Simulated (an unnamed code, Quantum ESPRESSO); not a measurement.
# Al(111) under a row of overlayers, part 5 of 7

Aim: how a monolayer of each of several elements shifts the work function of Al(111).

Quantum ESPRESSO 7.5; plane-wave DFT, PBE, GBRV ultrasoft pseudopotentials; geometry by the unnamed code with PAW datasets.

So far. Step 7 (Projections on atomic orbitals, C overlayer): The atomic orbitals miss 1.5 % of the occupied states; for empty states the projections can miss much more. Step 8 (Geometry from the unnamed code, N overlayer): The relaxation lowers the energy by 201 meV an atom. Held were the atoms numbered 1, 2 and 3; the forces quoted are those on the free ones.

## (9) Self-consistent run, N overlayer

Level of this step: plane-wave DFT, PBE, GBRV ultrasoft pseudopotentials (Quantum ESPRESSO 7.5).

N.esm.in reads:

```
&control
  prefix = 'N.esm'
  outdir = './out'
  pseudo_dir = './pseudo'
  calculation = 'scf'
  tprnfor = .true.
/
&system
  ibrav = 0
  nat = 6
  ntyp = 2
  ecutwfc = 40
  ecutrho = 200
  occupations = 'smearing'
  smearing = 'mv'
  degauss = 0.02
  assume_isolated = 'esm'
  esm_bc = 'bc1'
/
&electrons
  conv_thr = 1e-07
  mixing_beta = 0.4
  electron_maxstep = 120
  mixing_mode = 'local-TF'
/
ATOMIC_SPECIES
  Al  26.9815  al_pbe_v1.uspp.F.UPF
  N   14.0070  n_pbe_v1.2.uspp.F.UPF
CELL_PARAMETERS angstrom
  2.86378246382125 0.00000000000000 0.00000000000000
  1.43189123191063 2.48010836458159 0.00000000000000
  0.00000000000000 0.00000000000000 28.35307436090000
ATOMIC_POSITIONS crystal
  Al  0.666666666667 0.666666666667 -0.182151840716
  Al  0.000000000000 0.000000000000 -0.099682174116
  Al  0.333333333333 0.333333333333 -0.017212507416
  Al  0.666666666667 0.666666666667 0.065216560977
  Al  -0.000000000000 0.000000000000 0.173746545412
  N   0.333333333333 0.333333333333 0.182151840716
K_POINTS automatic
  12 12 1 0 0 0
```

Launch:

```bash
$ OMP_NUM_THREADS=1 mpirun -n 2 pw.x -nk 2 -in N.esm.in > N.esm.out
```

Log:

```text
[banner, memory and clock lines left out]
Program PWSCF v.7.5 starts

          URL

     Message from routine setup:
     using ibrav=0 with symmetry is DISCOURAGED, use correct ibrav instead

     G-vector sticks info

     bravais-lattice index     =            0
     lattice parameter (alat)  =       5.4118  a.u.
     unit-cell volume          =    1358.9624 (a.u.)^3
     number of atoms/cell      =            6
     number of atomic types    =            2
     number of electrons       =        20.00
     number of Kohn-Sham states=           14
     kinetic-energy cutoff     =      40.0000  Ry
     charge density cutoff     =     200.0000  Ry
     scf convergence threshold =      1.0E-07
     mixing beta               =       0.4000
     number of iterations used =            8  local-TF  mixing
     Exchange-correlation= SLA  PW   PBE  PBE
                           (   1   4   3   4   0   0   0)

     Effective Screening Medium Method
     Boundary Conditions: Vacuum-Slab-Vacuum
     total charge in unit cell        =   0.0000
     grid points for fit at edges     =        4

     celldm(1)=   5.411765  celldm(2)=   0.000000  celldm(3)=   0.000000
     celldm(4)=   0.000000  celldm(5)=   0.000000  celldm(6)=   0.000000

     crystal axes: (cart. coord. in units of alat)
               a(1) = (   1.000000   0.000000   0.000000 )
               a(2) = (   0.500000   0.866025   0.000000 )
               a(3) = (   0.000000   0.000000   9.900568 )

     reciprocal axes: (cart. coord. in units 2 pi/alat)
               b(1) = (  1.000000 -0.577350  0.000000 )
               b(2) = (  0.000000  1.154701  0.000000 )
               b(3) = (  0.000000  0.000000  0.101004 )

     PseudoPot. # 1 for Al read from file:
     ./pseudo/al_pbe_v1.uspp.F.UPF
     Pseudo is Ultrasoft + core correction, Zval =  3.0
     Generated by new atomic code, or converted to UPF format
     Using radial grid of  893 points,  3 beta functions with:
                l(1) =   0
                l(2) =   1
                l(3) =   2
     Q(r) pseudized with  8 coefficients,  rinner =    0.900   0.900   0.900
                                                       0.900   0.900

     PseudoPot. # 2 for N  read from file:
     ./pseudo/n_pbe_v1.2.uspp.F.UPF
     Pseudo is Ultrasoft + core correction, Zval =  5.0
     Generated by new atomic code, or converted to UPF format
     Using radial grid of  729 points,  4 beta functions with:
                l(1) =   0
                l(2) =   0
                l(3) =   1
                l(4) =   1
     Q(r) pseudized with  8 coefficients,  rinner =    0.900   0.900   0.900

     atomic species   valence    mass     pseudopotential
     Al                3.00    26.98150     Al( 1.00)
     N                 5.00    14.00700     N ( 1.00)

      6 Sym. Ops. (no inversion) found

   Cartesian axes

     site n.     atom                  positions (alat units)
         1        Al     tau(   1) = (   1.0000000   0.5773503  -1.8034068  )
         2        Al     tau(   2) = (   0.0000000   0.0000000  -0.9869102  )
         3        Al     tau(   3) = (   0.5000000   0.2886751  -0.1704136  )
         4        Al     tau(   4) = (   1.0000000   0.5773503   0.6456810  )
         5        Al     tau(   5) = (   0.0000000   0.0000000   1.7201896  )
         6        N      tau(   6) = (   0.5000000   0.2886751   1.8034068  )

     number of k points=    19  Marzari-Vanderbilt smearing, width (Ry)=  0.0200
                       cart. coord. in units 2pi/alat
        k(    1) = (   0.0000000   0.0000000   0.0000000), wk =   0.0138889
        k(    2) = (   0.0000000   0.0962250   0.0000000), wk =   0.0833333
        k(    3) = (   0.0000000   0.1924501   0.0000000), wk =   0.0833333
        k(    4) = (   0.0000000   0.2886751   0.0000000), wk =   0.0833333
        k(    5) = (   0.0000000   0.3849002   0.0000000), wk =   0.0833333
        k(    6) = (   0.0000000   0.4811252   0.0000000), wk =   0.0833333
        k(    7) = (   0.0000000  -0.5773503   0.0000000), wk =   0.0416667
        k(    8) = (   0.0833333   0.1443376   0.0000000), wk =   0.0833333
        k(    9) = (   0.0833333   0.2405626   0.0000000), wk =   0.1666667
        k(   10) = (   0.0833333   0.3367877   0.0000000), wk =   0.1666667
        k(   11) = (   0.0833333   0.4330127   0.0000000), wk =   0.1666667
        k(   12) = (   0.0833333  -0.6254628   0.0000000), wk =   0.1666667
        k(   13) = (   0.1666667   0.2886751   0.0000000), wk =   0.0833333
        k(   14) = (   0.1666667   0.3849002   0.0000000), wk =   0.1666667
        k(   15) = (   0.1666667  -0.6735753   0.0000000), wk =   0.1666667
        k(   16) = (   0.1666667  -0.5773503   0.0000000), wk =   0.0833333
        k(   17) = (   0.2500000  -0.7216878   0.0000000), wk =   0.0833333
        k(   18) = (   0.2500000  -0.6254628   0.0000000), wk =   0.1666667
        k(   19) = (   0.3333333  -0.5773503   0.0000000), wk =   0.0277778

     Dense  grid:    64777 G-vectors     FFT dimensions: (  25,  25, 243)

     Smooth grid:    46307 G-vectors     FFT dimensions: (  24,  24, 216)

     Initial potential from superposition of free atoms

     starting charge      19.9877, renormalised to      20.0000

     negative rho (up, down):  1.841E-04 0.000E+00
     Starting wfcs are   24 randomized atomic wfcs

     Self-consistent Calculation

     iteration #  1     ecut=    40.00 Ry     beta= 0.40
     Davidson diagonalization with overlap
     ethr =  1.00E-02,  avg # of iterations =  4.1

     negative rho (up, down):  8.538E-07 0.000E+00

     total energy              =     -53.61753904 Ry
     estimated scf accuracy    <       1.42319966 Ry

     iteration #  2     ecut=    40.00 Ry     beta= 0.40
     Davidson diagonalization with overlap
     ethr =  7.12E-03,  avg # of iterations =  1.0

     negative rho (up, down):  3.789E-05 0.000E+00

     total energy              =     -53.33845894 Ry
     estimated scf accuracy    <       0.78690234 Ry

     iteration #  3     ecut=    40.00 Ry     beta= 0.40
     Davidson diagonalization with overlap
     ethr =  3.93E-03,  avg # of iterations =  4.3

     negative rho (up, down):  3.593E-08 0.000E+00

     total energy              =     -53.55980532 Ry
     estimated scf accuracy    <       0.22622606 Ry

     iteration #  4     ecut=    40.00 Ry     beta= 0.40
     Davidson diagonalization with overlap
     ethr =  1.13E-03,  avg # of iterations =  4.7

     negative rho (up, down):  3.155E-08 0.000E+00

     total energy              =     -53.72005032 Ry
[...]
estimated scf accuracy    <       0.00000636 Ry

     iteration # 31     ecut=    40.00 Ry     beta= 0.40
     Davidson diagonalization with overlap
     ethr =  3.18E-08,  avg # of iterations =  6.0

     negative rho (up, down):  3.964E-04 0.000E+00

     total energy              =     -53.68148709 Ry
     estimated scf accuracy    <       0.00000215 Ry

     iteration # 32     ecut=    40.00 Ry     beta= 0.40
     Davidson diagonalization with overlap
     ethr =  1.07E-08,  avg # of iterations =  5.2

     negative rho (up, down):  3.501E-04 0.000E+00

     total energy              =     -53.68148164 Ry
     estimated scf accuracy    <       0.00000394 Ry

     iteration # 33     ecut=    40.00 Ry     beta= 0.40
     Davidson diagonalization with overlap
     ethr =  1.07E-08,  avg # of iterations =  3.0

     negative rho (up, down):  3.476E-04 0.000E+00

     total energy              =     -53.68147810 Ry
     estimated scf accuracy    <       0.00000104 Ry

     iteration # 34     ecut=    40.00 Ry     beta= 0.40
     Davidson diagonalization with overlap
     ethr =  5.20E-09,  avg # of iterations =  2.8

     negative rho (up, down):  3.472E-04 0.000E+00

     total energy              =     -53.68147722 Ry
     estimated scf accuracy    <       0.00000057 Ry

     iteration # 35     ecut=    40.00 Ry     beta= 0.40
     Davidson diagonalization with overlap
     ethr =  2.84E-09,  avg # of iterations =  4.6

     negative rho (up, down):  3.472E-04 0.000E+00

     total energy              =     -53.68147739 Ry
     estimated scf accuracy    <       0.00000037 Ry

     iteration # 36     ecut=    40.00 Ry     beta= 0.40
     Davidson diagonalization with overlap
     ethr =  1.84E-09,  avg # of iterations =  2.5

     negative rho (up, down):  3.467E-04 0.000E+00

     total energy              =     -53.68147640 Ry
     estimated scf accuracy    <       0.00000037 Ry

     iteration # 37     ecut=    40.00 Ry     beta= 0.40
     Davidson diagonalization with overlap
     ethr =  1.84E-09,  avg # of iterations =  2.5

     negative rho (up, down):  3.463E-04 0.000E+00

     total energy              =     -53.68147532 Ry
     estimated scf accuracy    <       0.00000013 Ry

     iteration # 38     ecut=    40.00 Ry     beta= 0.40
     Davidson diagonalization with overlap
     ethr =  6.65E-10,  avg # of iterations =  8.4

     negative rho (up, down):  3.508E-04 0.000E+00

     total energy              =     -53.68147722 Ry
     estimated scf accuracy    <       0.00000021 Ry

     iteration # 39     ecut=    40.00 Ry     beta= 0.40
     Davidson diagonalization with overlap
     ethr =  6.65E-10,  avg # of iterations =  3.3

     negative rho (up, down):  3.499E-04 0.000E+00

     End of self-consistent calculation

          k = 0.0000 0.0000 0.0000 (  5891 PWs)   bands (ev):

   -20.3127 -15.4473 -14.4440 -12.8410 -10.8119  -9.1019  -7.5774  -6.0520
    -6.0520  -5.0688  -2.6156  -1.0877  -0.4149   0.3006

          k = 0.0000 0.0962 0.0000 (  5911 PWs)   bands (ev):

   -20.2116 -15.2804 -14.2781 -12.6767 -10.6523  -8.9627  -7.4423  -6.4543
    -6.1155  -4.9033  -2.4452  -0.9116  -0.2414   0.4519

          k = 0.0000 0.1925 0.0000 (  5863 PWs)   bands (ev):

   -19.9194 -14.7808 -13.7814 -12.1855 -10.1783  -8.5568  -7.4522  -6.9912
    -6.2829  -4.4601  -1.9994  -0.4304   0.2201   0.6122

          k = 0.0000 0.2887 0.0000 (  5837 PWs)   bands (ev):

   -19.4741 -13.9515 -12.9575 -11.3732  -9.4335  -8.6062  -7.8697  -6.4987
    -6.3360  -3.8191  -2.4033  -1.4395  -1.1366   0.0827

          k = 0.0000 0.3849 0.0000 (  5798 PWs)   bands (ev):

   -18.9547 -12.7980 -11.8136 -10.2871  -9.7839  -8.2710  -7.0632  -6.7016
    -5.5170  -4.9903  -4.0827  -2.6567  -2.5609  -0.5905

          k = 0.0000 0.4811 0.0000 (  5750 PWs)   bands (ev):

   -18.5041 -11.3306 -10.7227 -10.3228  -8.7952  -7.5470  -7.0442  -6.8429
    -6.5104  -6.0193  -4.8582  -4.1250  -2.8616  -1.5079

          k = 0.0000-0.5774 0.0000 (  5748 PWs)   bands (ev):

   -18.3178 -11.0272  -9.5780  -9.5256  -8.6343  -8.5794  -7.2896  -6.8932
    -6.7031  -6.3233  -4.9147  -4.5532  -2.8946  -2.3191

          k = 0.0833 0.1443 0.0000 (  5863 PWs)   bands (ev):

   -20.0148 -14.9472 -13.9468 -12.3490 -10.3353  -8.6895  -7.2423  -7.0241
    -6.2631  -4.6028  -2.1360  -0.5775   0.0929   0.7327

          k = 0.0833 0.2406 0.0000 (  5829 PWs)   bands (ev):

   -19.6450 -14.2827 -13.2864 -11.6969  -9.7165  -8.2505  -8.0146  -6.6045
    -6.5271  -4.0453  -1.6814  -0.7028  -0.0385   0.1907

          k = 0.0833 0.3368 0.0000 (  5813 PWs)   bands (ev):

   -19.1585 -13.2912 -12.3021 -10.7329  -9.3373  -8.6678  -7.3928  -6.8235
    -5.8110  -3.8445  -3.0801  -2.5584  -1.2865  -0.6440

          k = 0.0833 0.4330 0.0000 (  5776 PWs)   bands (ev):

   -18.6629 -11.9797 -11.0096 -10.2759  -9.4029  -7.5814  -7.0591  -6.6017
    -6.1591  -5.2087  -4.6244  -3.6281  -2.1742  -1.5605

          k = 0.0833-0.6255 0.0000 (  5760 PWs)   bands (ev):

   -18.3303 -10.8635 -10.3509  -9.3838  -8.4457  -7.9415  -7.4014  -7.1897
    -6.4511  -5.9137  -5.3018  -3.7541  -3.3240  -1.6265

          k = 0.1667 0.2887 0.0000 (  5819 PWs)   bands (ev):

   -19.2312 -13.4560 -12.4655 -10.8907  -9.1630  -8.7040  -7.5071  -7.0066
    -5.9340  -3.4507  -2.1377  -1.7677  -1.1171  -0.9247

          k = 0.1667 0.3849 0.0000 (  5802 PWs)   bands (ev):

   -18.7568 -12.3062 -11.3270  -9.9391  -9.6070  -7.8338  -7.5032  -6.7363
    -5.1117  -4.5413  -3.6318  -2.9428  -2.2557  -2.0890

          k = 0.1667-0.6736 0.0000 (  5790 PWs)   bands (ev):

   -18.3550 -10.8459 -10.4417  -9.8489  -8.3277  -7.8540  -7.0795  -6.6672
    -6.1327  -5.6312  -4.4361  -3.7570  -3.2733  -2.4879

          k = 0.1667-0.5774 0.0000 (  5790 PWs)   bands (ev):

   -18.1922 -10.6736  -9.0994  -9.0446  -8.1805  -8.1027  -7.9637  -6.8368
    -6.2836  -6.0569  -4.5257  -4.2499  -3.3108  -2.3763

          k = 0.2500-0.7217 0.0000 (  5801 PWs)   bands (ev):

   -18.3671 -11.0047 -10.1943  -9.9590  -8.4685  -8.2688  -6.8085  -6.0209
    -5.3661  -5.1736  -4.4165  -4.1818  -3.6912  -2.9277

          k = 0.2500-0.6255 0.0000 (  5797 PWs)   bands (ev):

   -18.1194 -10.2501  -9.3883  -8.7984  -8.4277  -7.4967  -7.0289  -6.4715
    -6.0590  -5.6402  -5.0483  -4.8889  -4.0371  -3.0150

          k = 0.3333-0.5774 0.0000 (  5772 PWs)   bands (ev):

   -18.0311  -9.8595  -9.4642  -7.7034  -7.6171  -7.6157  -6.8268  -6.7703
    -6.6519  -5.9330  -5.3967  -5.2457  -4.3792  -3.0427

     the Fermi energy is    -4.6735 ev

!    total energy              =     -53.68147814 Ry
     estimated scf accuracy    <       0.00000006 Ry
     smearing contrib. (-TS)   =       0.00062201 Ry
     internal energy E=F+TS    =     -53.68210015 Ry

     The total energy is F=E-TS. E is the sum of the following terms:
     one-electron contribution =    1674.23590247 Ry
     hartree contribution      =    -835.10845219 Ry
     xc contribution           =     -27.08891661 Ry
     ewald contribution        =    -865.72063382 Ry

     convergence has been achieved in  39 iterations

     negative rho (up, down):  3.499E-04 0.000E+00

     Forces acting on atoms (cartesian axes, Ry/au):

     atom    1 type  1   force =     0.00000000    0.00000000    0.00102704
     atom    2 type  1   force =     0.00000000    0.00000000    0.00561561
     atom    3 type  1   force =     0.00000000    0.00000000   -0.00581746
     atom    4 type  1   force =    -0.00000000   -0.00000000   -0.00065230
     atom    5 type  1   force =     0.00000000    0.00000000   -0.00151225
     atom    6 type  2   force =     0.00000000    0.00000000    0.00131299

     Total force =     0.008418     Total SCF correction =     0.000347

     XML data file, charge density, pseudopotentials, collected wavefunctions

Note: The following floating-point exceptions are signalling: IEEE_DIVIDE_BY_ZERO IEEE_UNDERFLOW_FLAG
Note: The following floating-point exceptions are signalling: IEEE_DIVIDE_BY_ZERO IEEE_UNDERFLOW_FLAG
```

Numbers from this step:

```
free energy                                                    : -730.3737 eV
Fermi energy                                                   : -4.673 eV
vacuum line at the lower end of the cell, over the Fermi level : 3.992 eV
vacuum line at the upper end of the cell, over the Fermi level : 5.355 eV
```

The potential energy, planar mean oscillates, so the rows of the table below give means over windows of 2.34 Å about each position, cut where the curve ends. Its maxima inside the range that stand out by 2 % of the span (Å: eV): -4.0: -0.489, -1.6: -0.430, 0.7: -0.505, 3.4: 2.14. Its minima: -5.1: -14.1, -2.8: -14.2, -0.5: -14.2, 1.9: -14.1, 5.1: -21.4.

Electrostatic potential energy of an electron; zero at the Fermi level. Potential energy, planar mean against z; means over each step:

z (Å), potential energy, planar mean (eV) and a bar from the least value:
```
   -12.95        4.0 ###########################
   -10.61        4.0 ###########################
    -8.27        3.9 ##########################
    -5.93       -4.4 ######
    -3.59       -6.8 
    -1.25       -6.7 
     1.09       -6.7 
     3.43       -1.6 #############
     5.77       -5.4 ###
     8.11        5.3 ##############################
    10.45        5.4 ##############################
    12.79        5.4 ##############################
```

The covered face stands at 5.35 eV against 4.10 eV when clean.

Inside the slab this potential holds the local part of the pseudopotentials, which can be repulsive at the nuclei; only its value in the vacuum has a meaning of its own.

## (10) Projected density of states, N overlayer

N.pdos.in reads:

```
&projwfc
  prefix = 'N.esm'
  outdir = './out'
  filpdos = 'N.pdos'
  Emin = -12.674
  Emax = -0.673
  DeltaE = 0.1
  ngauss = 0
  degauss = 0.01
/
```

Launch:

```bash
$ OMP_NUM_THREADS=1 mpirun -n 2 projwfc.x -in N.pdos.in > N.pdos.out
```

Log:

```text
[banner, memory and clock lines left out]
Program PROJWFC v.7.5 starts

          URL

     ./out/N.esm.save/

     IMPORTANT: XC functional enforced from input :
     Exchange-correlation= PBE
                           (   1   4   3   4   0   0   0)
     Any further DFT definition will be discarded
     Please, verify this is what you really want

     negative rho (up, down):  3.499E-04 0.000E+00

     Gaussian broadening (read from input): ngauss,degauss=   0    0.010000

     Calling projwave ....

  Problem Sizes
  natomwfc =           24
  nbnd     =           14
  nkstot   =           19
  npwx     =         2948
  nkb      =           53

     Atomic states used for projection
     (read from pseudopotential files):

     state #   1: atom   1 (Al ), wfc  1 (l=0 m= 1)
     state #   2: atom   1 (Al ), wfc  2 (l=1 m= 1)
     state #   3: atom   1 (Al ), wfc  2 (l=1 m= 2)
     state #   4: atom   1 (Al ), wfc  2 (l=1 m= 3)
     state #   5: atom   2 (Al ), wfc  1 (l=0 m= 1)
     state #   6: atom   2 (Al ), wfc  2 (l=1 m= 1)
     state #   7: atom   2 (Al ), wfc  2 (l=1 m= 2)
     state #   8: atom   2 (Al ), wfc  2 (l=1 m= 3)
     state #   9: atom   3 (Al ), wfc  1 (l=0 m= 1)
     state #  10: atom   3 (Al ), wfc  2 (l=1 m= 1)
     state #  11: atom   3 (Al ), wfc  2 (l=1 m= 2)
     state #  12: atom   3 (Al ), wfc  2 (l=1 m= 3)
     state #  13: atom   4 (Al ), wfc  1 (l=0 m= 1)
     state #  14: atom   4 (Al ), wfc  2 (l=1 m= 1)
     state #  15: atom   4 (Al ), wfc  2 (l=1 m= 2)
     state #  16: atom   4 (Al ), wfc  2 (l=1 m= 3)
     state #  17: atom   5 (Al ), wfc  1 (l=0 m= 1)
     state #  18: atom   5 (Al ), wfc  2 (l=1 m= 1)
     state #  19: atom   5 (Al ), wfc  2 (l=1 m= 2)
     state #  20: atom   5 (Al ), wfc  2 (l=1 m= 3)
     state #  21: atom   6 (N  ), wfc  1 (l=0 m= 1)
     state #  22: atom   6 (N  ), wfc  2 (l=1 m= 1)
     state #  23: atom   6 (N  ), wfc  2 (l=1 m= 2)
     state #  24: atom   6 (N  ), wfc  2 (l=1 m= 3)

[... projections of each state ...]
Lowdin Charges:

     Atom #   1: total charge =   2.9501, s =  1.0340,
     Atom #   1: total charge =   2.9501, p =  1.9161, pz=  0.5602, px=  0.6780, py=  0.6780,
     Atom #   2: total charge =   2.9519, s =  0.9364,
     Atom #   2: total charge =   2.9519, p =  2.0156, pz=  0.6813, px=  0.6671, py=  0.6671,
     Atom #   3: total charge =   2.9469, s =  0.9265,
     Atom #   3: total charge =   2.9469, p =  2.0204, pz=  0.6822, px=  0.6691, py=  0.6691,
     Atom #   4: total charge =   2.9602, s =  1.0172,
     Atom #   4: total charge =   2.9602, p =  1.9430, pz=  0.5839, px=  0.6795, py=  0.6795,
     Atom #   5: total charge =   1.7899, s =  0.4842,
     Atom #   5: total charge =   1.7899, p =  1.3057, pz=  0.4145, px=  0.4456, py=  0.4456,
     Atom #   6: total charge =   6.1322, s =  1.4161,
     Atom #   6: total charge =   6.1322, p =  4.7161, pz=  1.4959, px=  1.6101, py=  1.6101,
     Spilling Parameter:   0.0134

Note: The following floating-point exceptions are signalling: IEEE_DIVIDE_BY_ZERO IEEE_UNDERFLOW_FLAG
Note: The following floating-point exceptions are signalling: IEEE_DIVIDE_BY_ZERO IEEE_UNDERFLOW_FLAG
```

Numbers from this step:

| Quantity | Value |
| --- | --- |
| spilling of the projection | 0.0134 |

Projected DOS an atom over height of the atomic layer and energy from the Fermi level. Columns are the atomic layers from the bottom up.

Ten even steps from '0' (0.01 states/eV) to '9' (1.04 states/eV), each cell a mean:
```
33320
54450
43340
43340
54450
23320
43344
32239
43339
33337
33325
32234
43343
12212
34442
21122
22225
23333
22220
11110
12210
22220
```
Columns: height of the atomic layer (Å) from -5.16 to 5.05 (not evenly spaced); rows upwards: energy from the Fermi level (eV) from -8.00 to 1.50.

The atomic orbitals miss 1.3 % of the occupied states; for empty states the projections can miss much more.

(Continued in part 6 of 7.)

[Logs are printed without paths, hosts, clocks, repeated set-up lines and the standing remarks that a program may print on its own settings, such as how far it seeks lower states.]

[Hosts, paths, dates, database ids (printed as entryN), source tags and the programs' standing remarks are cut or masked in the printed files.]

[Maps of the electrostatic potential energy from the unnamed code leave out the sawtooth potential of an applied field or a dipole correction, so their vacuum need not be flat; planar profiles and work functions include it.]
